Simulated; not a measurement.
## Amorphous SiO: valence band and core levels

How wide do site differences make the core lines of amorphous SiO?

Main program and level: unnamed code; DFT, LDA, plane-wave PAW, scalar-relativistic; PAW set soft_1.

Most raw output is cut from this account.

**1. The structure**

The cell holds 30 atoms: 15 Si and 15 O. Its edges and angles: a = 7.993 Å, b = 7.993 Å, c = 7.993 Å, α = 90.0°, β = 90.0°, γ = 90.0°. How the cell was made: glass; density 2.15 g/cm³; hottest run set to 3400 K; random start, relaxed, three short dynamics runs, relaxed.

**2. Relaxing the atoms**

Random starting positions are first pushed apart, with loose settings.

input.yaml

```yaml
crystal:
  lattice:
    - [7.9933902033, 0.0, 0.0]
    - [0.0, 7.9933902033, 0.0]
    - [0.0, 0.0, 7.9933902033]
  atoms:
    - { symbol: Si, position: [0.0856491671, 0.2368105066, 0.8012744652] }
    - { symbol: Si, position: [0.5821620361, 0.0941286422, 0.4331269402] }
    - { symbol: Si, position: [0.4790512981, 0.1597389146, 0.7345771514] }
    - { symbol: Si, position: [0.1136720199, 0.3912281905, 0.5167401826] }
    - { symbol: Si, position: [0.4306280204, 0.5867985714, 0.7378377873] }
    - { symbol: Si, position: [0.6962159967, 0.292720749, 0.0014900835] }
    - { symbol: Si, position: [0.8917110704, 0.5851629399, 0.4713096652] }
    - { symbol: Si, position: [0.7732770096, 0.0303460077, 0.7069650957] }
[... 18 atom lines left out ...]
    - { symbol: O, position: [0.6861509613, 0.5609786443, 0.6637430302] }
    - { symbol: O, position: [0.5624684694, 0.666376925, 0.3239121955] }
    - { symbol: O, position: [0.390948789, 0.3565715039, 0.7189069302] }
    - { symbol: O, position: [0.8940218566, 0.4011253999, 0.2703608141] }
kpoints:
  mp_grid: { grid: [1, 1, 1] }
scf:
  occupations: { method: fermi_dirac, width: 0.1 }
  n_extra_bands: 21
hamiltonian:
  xc: lda
  pseudopotentials: { kind: paw, paw: { folder: soft_1 }, xc_functional: pbe }
output:
  forces: true
basis:
  ecutwfc: 320
relax:
  f_tol: 0.2
  max_steps: 25
```

Launch:

```
dft run input.yaml --threads 8 --pin off --max-ram 23552MiB --backend cpu --events-out ev --progress --plain --runs-dir out
```

Run time: 12 s. Hardware: 8 threads of Intel Xeon 6975P-C (Granite Rapids), shared host; peak memory 0.45 GiB.

The run stopped before the relaxation met all its tests.

The program's message: “Error: geometry relaxation did not converge after 25 steps: max|allowed force component| = 4.34e-1 eV/Å (threshold 2.0e-1). Raise `relax.max_steps` over both its present limit and 25, loosen `relax.f_ …”

**3. Dynamics at 3400 K**

A short run with the thermostat set to 3400 K, starting from rest and too brief to equilibrate, lets the random network rearrange; the cutoff and mesh are cut down, since only a plausible structure is wanted. It starts from the last accepted geometry of the run before, which hadn't met its force target.

input.yaml

```yaml
crystal:
  lattice:
    - [7.9933902033, 0.0, 0.0]
    - [0.0, 7.9933902033, 0.0]
    - [0.0, 0.0, 7.9933902033]
  atoms:
    - { symbol: Si, position: [-0.00080579, 0.28765254, 0.82376924] }
    - { symbol: Si, position: [0.62471265, 0.08417092, 0.54210678] }
    - { symbol: Si, position: [0.51629533, 0.21425114, 0.79398338] }
    - { symbol: Si, position: [0.08460278, 0.27486147, 0.30522468] }
    - { symbol: Si, position: [0.43894592, 0.57747725, 0.77753955] }
    - { symbol: Si, position: [0.68372391, 0.30492193, 0.00661609] }
    - { symbol: Si, position: [1.01683776, 0.66511854, 0.37456923] }
    - { symbol: Si, position: [0.92170866, 0.07007152, 0.62421199] }
[... 18 atom lines left out ...]
    - { symbol: O, position: [0.58464655, 0.56952656, 0.62796234] }
    - { symbol: O, position: [0.63892189, 0.70938524, 0.19802561] }
    - { symbol: O, position: [0.37886453, 0.37818984, 0.78714498] }
    - { symbol: O, position: [0.99577986, 0.45944223, 0.35104166] }
kpoints:
  mp_grid: { grid: [1, 1, 1] }
scf:
  occupations: { method: fermi_dirac, width: 0.1 }
  n_extra_bands: 21
hamiltonian:
  xc: lda
  pseudopotentials: { kind: paw, paw: { folder: soft_1 }, xc_functional: pbe }
output:
  forces: true
basis:
  ecutwfc: 320
md:
  timestep: 1.5
  n_steps: 495
  ensemble: nvt_langevin
  temperature: 3400
  seed: 0
```

It took 4.2 min on 8 threads; peak memory 0.47 GiB.

Rows from the run:

```csv
time (fs),T (K),potential (meV/atom)
0.0,0,0.0
49.5,1458,136.0
99.0,2218,228.3
148.5,2454,358.3
198.0,2648,250.2
247.5,2663,261.4
297.0,3137,381.9
346.5,3264,461.1
396.0,3252,473.2
445.5,3679,489.2
495.0,3043,563.4
544.5,3885,399.7
594.0,3618,393.7
643.5,3948,404.5
693.0,4311,314.0
742.5,3372,500.9
```

Mean square displacement at the end: Si 3.2 Å², O 4.5 Å².

Positions (Å) and forces (eV/Å) at 742.5 fs:

```xyz
30
Lattice="7.993 0.000 0.000 0.000 7.993 0.000 0.000 0.000 7.993" Properties=species:S:1:pos:R:3:forces:R:3 pbc="T T T"
Si   -0.202    5.135    7.051   -0.111   -0.792   -0.254
Si    5.263    0.607    2.894   -6.294    3.235    3.528
Si    4.275    2.155    5.151   -4.273    1.181   -3.068
Si   -0.803    2.516    0.773   -1.426   -0.250    1.235
Si    4.767    5.211    6.744    0.979   -2.681    1.693
Si    6.377    0.823   -1.874    2.227    1.125   -0.671
Si    8.901    7.374    2.642    1.949   -2.669    0.213
Si    9.385    1.269    3.849   -1.310    2.772    1.926
Si    4.040    7.648    4.724   -1.059   -1.023   -0.229
Si    6.837    7.667    2.156    1.877   -3.764   -1.684
Si    2.344    6.559   -0.051   -2.882   -7.719    2.501
Si    4.518    5.256    9.571    3.906    0.298   -5.471
Si    3.486    1.698   -0.329   -0.577   -0.827   -0.230
Si    7.948    4.489    3.840    0.693   -1.842    2.524
Si    3.434    2.415    2.471    1.916    0.689    0.146
O     7.778    5.035    5.427   -0.198   -0.619   -2.865
O    10.555    9.030    5.064    1.323   -0.247   -0.698
O     3.495    5.291    0.082    0.132    2.944    0.976
O     3.720    4.257    2.414   -1.256   -2.143    1.785
O     8.595    2.616   -3.542   -0.350    0.291   -1.318
O     4.789    8.391   -1.597   -2.783   -0.255   -0.406
O     9.853    1.833    2.333    1.560    0.617    0.056
O     1.407    5.491    7.125    0.127    1.259    0.805
O     2.521    7.939   -0.440    1.911    7.707   -1.509
O     6.154   -0.427    4.126    0.154    1.083   -1.249
O     5.610    4.477    8.174   -1.667    0.118    0.746
O     5.769    2.309    5.462    4.870   -0.475    0.333
O     5.683    6.446    1.583   -0.293    0.525    1.197
O     3.702    3.270    6.196   -0.500   -0.545    1.118
O     7.776    2.970   -0.561    1.354    2.008   -1.128
```

From the last frames. Pair distribution g(r) against r; read off at these points:

```csv
r (Å),Si–Si,Si–O,O–O
0.03,0,0,0
0.24,0,0,0
0.38,0,0,0
0.59,0,0,0
0.80,0,0,0
1.01,0,0,0
1.15,0,0,0
1.36,0,0.174,0
1.57,0,4.17,0
1.78,0,2.84,0
1.92,0,0.698,0
2.13,0.567,0.355,0
2.34,1.18,0.823,2.82
2.48,0.628,0.0524,0.838
2.69,1.78,0.267,1.78
2.90,0.920,0.268,2.22
3.11,0.400,0.567,0.866
3.18,2.30,0.542,0.191
3.25,1.53,0.977,0.427
3.46,1.24,1.21,0.377
3.67,0.575,1.34,0.431
3.81,1.38,1.62,0.889
4.02,1.52,0.818,0.998
4.23,0.649,0.992,0.649
4.44,0.524,1.49,1.51
4.58,1.14,1.23,1.14
4.79,0.731,0.520,0.563
5.00,1.55,0.942,1.57
5.21,1.69,0.916,0.642
5.35,1.13,0.891,1.26
5.56,0.898,1.09,1.38
```

Beyond half the shortest lattice vector, 4.0 Å, g(r) counts periodic images.

A gap read on the k-mesh alone can miss the band edges.

This step gave:

```yaml
free_energy: -17445.8433 eV
energy_at_zero_smearing: -17445.7767 eV
smearing_term_ts: 0.1332 eV
fermi_energy: 4.445 eV
symmetry_operations: 1
gap_on_the_k_mesh: 0.5231 eV
```

**4. Dynamics at 1870 K**

A short run with the thermostat set to 1870 K, starting from rest and too brief to equilibrate, lets it settle further; the cutoff and mesh are cut down, since only a plausible structure is wanted.

input.yaml

```yaml
crystal:
  lattice:
    - [7.9933902033, 0.0, 0.0]
    - [0.0, 7.9933902033, 0.0]
    - [0.0, 0.0, 7.9933902033]
  atoms:
    - { symbol: Si, position: [-0.025326879, 0.6423612901, 0.8821323382] }
    - { symbol: Si, position: [0.6584180393, 0.0759494895, 0.3620688392] }
    - { symbol: Si, position: [0.5347642107, 0.2695669128, 0.6444202039] }
    - { symbol: Si, position: [-0.1004767061, 0.3148134302, 0.0966980883] }
    - { symbol: Si, position: [0.5964179064, 0.6518644934, 0.8436839075] }
    - { symbol: Si, position: [0.7977285932, 0.1029642939, -0.2344942371] }
    - { symbol: Si, position: [1.1135570404, 0.9225539909, 0.3304671365] }
    - { symbol: Si, position: [1.1741491054, 0.1587116185, 0.4815280067] }
[... 18 atom lines left out ...]
    - { symbol: O, position: [0.7217322052, 0.2888495992, 0.6832542984] }
    - { symbol: O, position: [0.7109318418, 0.8063690397, 0.1980120772] }
    - { symbol: O, position: [0.4630936678, 0.4090418, 0.7751736454] }
    - { symbol: O, position: [0.9727779268, 0.3715098922, -0.0702124222] }
kpoints:
  mp_grid: { grid: [1, 1, 1] }
scf:
  occupations: { method: fermi_dirac, width: 0.1 }
  n_extra_bands: 21
hamiltonian:
  xc: lda
  pseudopotentials: { kind: paw, paw: { folder: soft_1 }, xc_functional: pbe }
output:
  forces: true
basis:
  ecutwfc: 320
md:
  timestep: 1.5
  n_steps: 396
  ensemble: nvt_langevin
  temperature: 1870
  seed: 0
```

The job ended after 3.5 min (8 threads; peak memory 0.48 GiB; 18 min of CPU time).

Rows from the run:

```csv
time (fs),T (K),potential (meV/atom)
0.0,0,0.0
39.0,1871,-240.1
79.5,2311,-256.9
118.5,2419,-282.3
159.0,1900,-325.1
198.0,2544,-414.2
237.0,1957,-449.8
277.5,2112,-430.7
316.5,2561,-466.0
357.0,1906,-403.5
396.0,1910,-392.2
435.0,2385,-453.9
475.5,1882,-413.6
514.5,2304,-401.8
555.0,1800,-382.4
594.0,1683,-429.7
```

Mean square displacement at the end: Si 2.8 Å², O 2.6 Å².

Positions (Å) and forces (eV/Å) at 594.0 fs:

```xyz
30
Lattice="7.993 0.000 0.000 0.000 7.993 0.000 0.000 0.000 7.993" Properties=species:S:1:pos:R:3:forces:R:3 pbc="T T T"
Si    1.005    7.374    7.205    0.893    1.444   -0.211
Si    4.414    0.768    3.516    0.035   -0.539    0.189
Si    4.148    2.177    5.400    0.238    0.998    0.844
Si    0.004    4.617   -1.320   -1.372    0.083   -1.286
Si    4.990    4.895    5.918    2.014    1.342    0.845
Si    6.738    2.483   -3.998    1.666    1.382    0.244
Si    8.731    8.180    1.506   -0.099    0.301   -0.691
Si    9.696    2.095    2.593   -1.520    2.705    1.221
Si    4.165    7.281    6.149    0.773   -0.511   -0.960
Si    6.283    8.194    1.181    1.937   -2.818   -0.672
Si    2.751    7.053    1.029   -0.886   -5.025    0.539
Si    5.194    5.417    8.972    1.354   -0.628    1.682
Si    4.526    1.632    0.587    0.852   -0.518   -3.701
Si   10.210    7.825    4.638    1.121    0.153   -4.345
Si    4.538    3.000    2.269   -1.955   -0.849    2.073
O     9.666    8.329    6.018   -3.435    0.396    4.114
O    10.008    9.569    4.070    1.354   -2.168    1.523
O     3.764    5.828    1.722   -0.371    1.997   -1.804
O     5.702    4.102    2.022   -1.063    2.374   -0.834
O     8.212    2.995   -4.567   -0.550   -1.224   -1.283
O     4.404   10.323   -0.942   -0.290   -1.512    0.888
O    10.828    3.334    2.340    0.149   -0.968   -0.423
O     2.441    6.467    7.384    0.486    0.215    1.940
O     3.486    8.391    0.912    1.807    3.078   -0.502
O     5.646    0.066    2.666    0.073   -0.137    1.206
O     5.045    4.667    7.581   -0.363   -0.063   -1.359
O     6.607    4.151    5.460    0.282    1.497    1.629
O     6.473    6.424    0.783   -2.563    1.823    2.018
O     4.147    3.843    5.087   -1.388   -1.589   -0.603
O     7.820    6.287   -1.008    0.819   -1.238   -2.282
```

From the last frames. Pair distribution g(r) against r; read off at these points:

```csv
r (Å),Si–Si,Si–O,O–O
0.03,0,0,0
0.31,0,0,0
0.59,0,0,0
0.80,0,0,0
1.08,0,0,0
1.36,0,0,0
1.64,0,6.21,0
1.85,0,2.16,0
2.13,0.709,0,0
2.34,2.82,0,0.706
2.41,0.998,0.111,1.33
2.55,2.87,0.396,0.693
2.69,0,0.267,3.47
2.83,2.01,0.644,2.57
2.90,1.23,0.192,1.38
2.97,2.48,1.32,1.39
3.11,2.73,1.77,0.400
3.18,1.15,1.63,0.701
3.46,1.02,1.62,0.377
3.74,1.38,1.06,0.830
3.95,0.289,1.18,0.703
4.23,0.829,0.631,0.397
4.51,1.21,1.79,0.793
4.79,0.844,0.872,0.900
5.00,0.981,0.904,1.08
5.28,1.07,0.695,1.41
5.56,1.19,0.794,1.13
```

Beyond half the shortest lattice vector, 4.0 Å, g(r) counts periodic images.

This step gave:

| Item | Value |
| --- | --- |
| free energy | -17458.7330 eV |
| energy at zero smearing | -17458.6956 eV |
| smearing term TS | 0.07475 eV |
| Fermi energy | 4.694 eV |
| gap on the k-mesh | 0.6326 eV |

**5. Dynamics at 300 K**

A short run with the thermostat set to 300 K, starting from rest and too brief to equilibrate, lets it settle further; the cutoff and mesh are cut down, since only a plausible structure is wanted.

input.yaml

```yaml
crystal:
  lattice:
    - [7.9933902033, 0.0, 0.0]
    - [0.0, 7.9933902033, 0.0]
    - [0.0, 0.0, 7.9933902033]
  atoms:
    - { symbol: Si, position: [0.1256875625, 0.9225611136, 0.9013424783] }
    - { symbol: Si, position: [0.5521885253, 0.0961056821, 0.4398257213] }
    - { symbol: Si, position: [0.518966115, 0.2723413051, 0.675499747] }
    - { symbol: Si, position: [0.0004789116, 0.5776013058, -0.1651518624] }
    - { symbol: Si, position: [0.6242095849, 0.6124080964, 0.740349661] }
    - { symbol: Si, position: [0.8430067739, 0.3106213692, -0.5001991422] }
    - { symbol: Si, position: [1.0922948069, 1.0233398615, 0.1883681406] }
    - { symbol: Si, position: [1.2130643164, 0.2620735073, 0.3244401705] }
[... 18 atom lines left out ...]
    - { symbol: O, position: [0.8266085142, 0.5193624446, 0.6830054223] }
    - { symbol: O, position: [0.8097980724, 0.8037162285, 0.0979630255] }
    - { symbol: O, position: [0.518813509, 0.4808294198, 0.6364073864] }
    - { symbol: O, position: [0.9782525507, 0.7865015351, -0.1260921425] }
kpoints:
  mp_grid: { grid: [1, 1, 1] }
scf:
  occupations: { method: fermi_dirac, width: 0.1 }
  n_extra_bands: 21
hamiltonian:
  xc: lda
  pseudopotentials: { kind: paw, paw: { folder: soft_1 }, xc_functional: pbe }
output:
  forces: true
basis:
  ecutwfc: 320
md:
  timestep: 1.5
  n_steps: 264
  ensemble: nvt_langevin
  temperature: 300
  seed: 0
```

Run time: 2 min. Hardware: 8 threads; peak memory 0.48 GiB; 10 min of CPU time.

The trajectory, sampled:

```csv
time (fs),T (K),potential (meV/atom)
0.0,0,0.0
27.0,721,-107.8
52.5,735,-141.3
79.5,811,-161.6
105.0,668,-183.2
132.0,619,-192.9
159.0,501,-193.5
184.5,486,-206.7
211.5,453,-215.8
237.0,374,-228.4
264.0,481,-250.9
291.0,586,-271.2
316.5,505,-280.2
343.5,420,-275.5
369.0,443,-282.5
396.0,408,-288.6
```

Mean square displacement at the end: Si 0.83 Å², O 0.92 Å².

Positions (Å) and forces (eV/Å) at 396.0 fs:

```xyz
30
Lattice="7.993 0.000 0.000 0.000 7.993 0.000 0.000 0.000 7.993" Properties=species:S:1:pos:R:3:forces:R:3 pbc="T T T"
Si    0.771    7.751    7.013   -0.332    0.341    0.218
Si    5.216    1.264    3.808    1.046   -0.336    1.016
Si    4.740    2.671    5.728    0.055    0.075   -0.597
Si    0.013    5.732   -2.858   -1.248   -0.570   -0.716
Si    4.906    5.621    5.650    1.565    1.865    0.945
Si    7.633    3.191   -3.119    0.034    0.179   -0.128
Si    8.987    8.266    1.421    0.294    0.655   -0.674
Si    9.655    1.992    2.896   -0.106    0.604    0.188
Si    3.925    7.362    4.221   -0.563   -0.485    0.318
Si    6.784    8.030    1.722   -0.828    0.188   -0.124
Si    2.866    7.306    0.605    0.819   -0.731   -1.478
Si    5.119    5.527    8.885   -0.658   -0.657    0.641
Si    5.159    1.522    0.498    0.240   -2.752    0.328
Si   10.371    8.948    4.936    0.624   -0.535   -0.596
Si    4.468    2.715    2.215    0.156    1.664   -0.536
O     8.943    8.786    5.741   -0.137    0.514   -0.039
O    11.293    9.945    5.830   -1.278    0.315    0.501
O     3.578    5.940    1.085   -0.876    0.748    0.558
O     5.164    4.131    1.743    0.551    0.078    0.098
O     8.448    3.020   -4.522    0.143   -0.308    0.028
O     5.410   10.393   -0.801    0.516    0.940   -1.301
O    10.879    2.979    2.346   -1.527   -0.486    0.207
O     2.159    6.921    7.103    1.132   -0.298    0.882
O     4.055    8.345    0.133   -0.345   -0.021    0.819
O     6.740    0.794    3.220   -1.072   -0.250    0.249
O     5.284    5.551    7.299    0.278    0.038   -1.355
O     6.354    5.415    4.856    0.938   -0.209   -0.317
O     6.141    6.520    1.643    0.525    0.505    0.106
O     4.206    4.227    5.434   -0.392   -2.271   -0.338
O     7.701    6.624   -1.540    0.444    1.198    1.099
```

From the last frames. The pair distribution g(r) by r; read off at these points:

```csv
r (Å),Si–Si,Si–O,O–O
0.03,0,0,0
0.24,0,0,0
0.38,0,0,0
0.59,0,0,0
0.80,0,0,0
1.01,0,0,0
1.15,0,0,0
1.36,0,0,0
1.57,0,4.56,0
1.78,0,0.507,0
1.92,0,0,0
2.13,0,0,0
2.34,2.70,0,0
2.41,2.77,0.111,0.665
2.48,1.78,0.157,3.04
2.69,0.0890,0,1.87
2.90,1.07,1.23,0.766
2.97,1.75,0.548,0
3.11,1.33,1.53,0.400
3.18,1.85,1.63,2.10
3.25,0.549,2.11,0.0610
3.46,0.108,1.10,0.970
3.67,0.814,1.41,0.287
3.74,1.89,1.11,0.553
3.81,0.267,1.49,0.978
4.02,1.04,1.12,0.240
4.23,1.44,1.66,0.108
4.44,0.851,0.524,1.31
4.58,1.05,0.538,0.523
4.72,1.77,1.14,2.20
4.79,1.24,0.886,0.759
5.00,1.19,1.05,0.697
5.21,1.17,0.464,1.07
5.35,0.857,1.26,0.880
5.56,0.961,0.888,1.00
```

Beyond half the shortest lattice vector, 4.0 Å, g(r) counts periodic images.

This step gave:

- free energy: -17467.3919 eV
- energy at zero smearing: -17467.3793 eV
- smearing term TS: 0.02523 eV
- Fermi energy: 4.312 eV
- gap on the k-mesh: 0.8909 eV

**6. Relaxing the atoms**

The quenched cell is relaxed to a local minimum.

input.yaml

```yaml
crystal:
  lattice:
    - [7.9933902033, 0.0, 0.0]
    - [0.0, 7.9933902033, 0.0]
    - [0.0, 0.0, 7.9933902033]
  atoms:
    - { symbol: Si, position: [0.0964731967, 0.9696752332, 0.8774008586] }
    - { symbol: Si, position: [0.6525432202, 0.1581499697, 0.4763775276] }
    - { symbol: Si, position: [0.5929345971, 0.3341071865, 0.7166000207] }
    - { symbol: Si, position: [0.001612541, 0.7171542394, -0.357534638] }
    - { symbol: Si, position: [0.6137655217, 0.7032100531, 0.7067744948] }
    - { symbol: Si, position: [0.9549236136, 0.3992207987, -0.3901564577] }
    - { symbol: Si, position: [1.1243477569, 1.0341232369, 0.1778076189] }
    - { symbol: Si, position: [1.2079098504, 0.2492556111, 0.3622817307] }
[... 18 atom lines left out ...]
    - { symbol: O, position: [0.794915064, 0.6774002947, 0.6074862872] }
    - { symbol: O, position: [0.7682120018, 0.8156724354, 0.2055023837] }
    - { symbol: O, position: [0.5261957869, 0.5288657406, 0.6798671505] }
    - { symbol: O, position: [0.9634585789, 0.8286803867, -0.1926938841] }
kpoints:
  mp_grid: { grid: [2, 2, 2] }
scf:
  occupations: { method: fermi_dirac, width: 0.03 }
  n_extra_bands: 23
hamiltonian:
  xc: lda
  pseudopotentials: { kind: paw, paw: { folder: soft_1 }, xc_functional: pbe }
output:
  forces: true
relax:
  f_tol: 0.05
  max_steps: 60
```

The job ended after 32 s (8 threads; peak memory 2 GiB).

Step by step:

```csv
step,energy less that of the first step (eV),largest force component (eV/Å)
1,0.0000,2.6484
2,-0.7500,1.5620
3,-1.1325,0.5095
4,-1.2167,0.4223
5,-1.2828,0.3786
6,-1.3357,0.4527
7,-1.3818,0.2669
8,-1.4208,0.1732
9,-1.4353,0.1636
10,-1.3707,0.4852
11,-1.4433,0.0662
12,-1.4335,0.1598
13,-1.4455,0.0433
```

Relaxation steps 10, 12 were tried and not accepted.

The atoms that moved most (Å):

```csv
atom,dx,dy,dz,length
Si6,0.213,-0.523,0.233,0.612
O30,-0.135,0.507,0.100,0.534
Si4,-0.091,0.075,0.430,0.445
O29,0.364,-0.199,-0.110,0.429
Si1,-0.027,0.402,0.001,0.403
O16,-0.037,0.381,-0.100,0.396
O21,0.221,-0.247,-0.115,0.350
Si9,-0.221,-0.254,-0.018,0.337
```

Final coordinates:

```cif
data_structure
_symmetry_space_group_name_H-M 'P 1'
_symmetry_Int_Tables_number 1
_cell_length_a 7.9934
_cell_length_b 7.9934
_cell_length_c 7.9934
_cell_angle_alpha 90.000
_cell_angle_beta 90.000
_cell_angle_gamma 90.000
_cell_volume 510.73
loop_
_atom_site_label
_atom_site_type_symbol
_atom_site_fract_x
_atom_site_fract_y
_atom_site_fract_z
_atom_site_occupancy
Si1 Si 0.09311 0.01995 0.87751 1
Si2 Si 0.63520 0.13847 0.47878 1
Si3 Si 0.60228 0.30880 0.71162 1
Si4 Si 0.99022 0.72657 0.69620 1
Si5 Si 0.62238 0.69787 0.70701 1
Si6 Si 0.98163 0.33375 0.63904 1
Si7 Si 0.12168 0.05946 0.16649 1
Si8 Si 0.21912 0.25200 0.36424 1
Si9 Si 0.46340 0.88925 0.52578 1
Si10 Si 0.84293 0.00133 0.21327 1
Si11 Si 0.35113 0.91592 0.06105 1
Si12 Si 0.62657 0.69122 0.11058 1
Si13 Si 0.65614 0.17241 0.05921 1
Si14 Si 0.31725 0.11749 0.61074 1
Si15 Si 0.55570 0.34369 0.26478 1
O16 O 0.11427 0.14683 0.70571 1
O17 O 0.40572 0.25034 0.74188 1
O18 O 0.42954 0.74269 0.12718 1
O19 O 0.64611 0.52222 0.22049 1
O20 O 0.06670 0.35960 0.45568 1
O21 O 0.70441 0.26933 0.88547 1
O22 O 0.35269 0.37750 0.27438 1
O23 O 0.26321 0.90096 0.87372 1
O24 O 0.50715 0.03826 0.02504 1
O25 O 0.82071 0.07324 0.40654 1
O26 O 0.66234 0.68673 0.91088 1
O27 O 0.80655 0.70620 0.61376 1
O28 O 0.76297 0.81527 0.19458 1
O29 O 0.57176 0.50403 0.66610 1
O30 O 0.94655 0.89212 0.81981 1
```

Numbers from this step:

| Property | Result |
| --- | --- |
| free energy | -17471.3828 eV |
| Fermi energy | 4.487 eV |
| gap by band count | 0.9293 eV |

The relaxation ends 48 meV an atom lower, with a largest force component of 0.043 eV/Å.

(Part 1 of 3 ends here.)

[Logs are printed without paths, hosts, clocks, repeated set-up lines and the standing remarks that a program may print on its own settings, such as how far it seeks lower states.]

[Hosts, paths, dates, database ids (printed as entryN), source tags and the programs' standing remarks are cut or masked in the printed files.]

[Maps of the electrostatic potential energy from the program leave out the sawtooth potential of an applied field or a dipole correction, so their vacuum need not be flat; work functions include it.]
